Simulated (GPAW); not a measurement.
Records of electronic-structure calculations.

```
! title: STM contrast on Zr2CO2 MXene monolayer
! method: GPAW, PAW setups; slab in vacuum (and 1 further level or step)
! program: GPAW 26.7.0
! settings of one run: mode pw, cutoff 500 eV, PBE, k mesh (12, 12), fermi-dirac smearing, smearing width 0.05 eV, nbands 160, dipole on, probe 5.8 Å, height 3 Å, vac 8 Å, STM (-2, -1, 1.5) V
! cost: 2 runs, 10 min in all on 1 thread of Intel Xeon at 2.60GHz (Ice Lake), shared host (the runs of this entry)
! notes: The levels nearest the Fermi level on the mesh lie 0.924 eV apart, so the slab is gapped there: the smearing puts the Fermi level inside the gap, and from either face the ionisation energy is the work function plus 0.44 eV. Both are Kohn-Sham levels on the mesh, and semilocal gaps are too small, so the affinity tends to come out too large and the ionisation energy too small. The images are of Tersoff-Hamann type: an s-wave tip, no tip-sample forces, heights closer than in a microscope. The layer’s cell and atoms come from the relaxation; spin-orbit coupling and temperature are left out.
! work function, upper and lower face (Fermi level placed in the gap by the smearing): 4.881 and 4.890 eV
! ionisation energy from the upper face (highest filled level on the mesh): 5.32 eV
! electron affinity from the upper face (lowest empty Kohn-Sham level on the mesh): 4.39 eV
! dipole along the normal: 4.4e-4 e Å
! corrugation at -2 V: 0.276 Å as printed, 0.22 Å or less without short-wave noise
! corrugation at -1 V: 0.295 Å as printed, 0.086 Å or less without short-wave noise
! corrugation at 1.5 V: 0.214 Å as printed, 0.16 Å or less without short-wave noise
CELL_PARAMETERS angstrom
3.28222 0.00000 0.00000
-1.64111 2.84249 0.00000
0.00000 0.00000 20.64230
ATOMIC_POSITIONS crystal
O 0.33333 0.66667 0.38755
Zr 0.66667 0.33333 0.43221
C 0.00000 0.00000 0.50000
Zr 0.33333 0.66667 0.56779
O 0.66667 0.33333 0.61245
```

[Logs are printed without paths, hosts, clocks, repeated set-up lines and the standing remarks that a program may print on its own settings, such as how far it seeks lower states.]

[Hosts, paths, dates, database ids (printed as entryN), source tags and the programs' standing remarks are cut or masked in the printed files.]
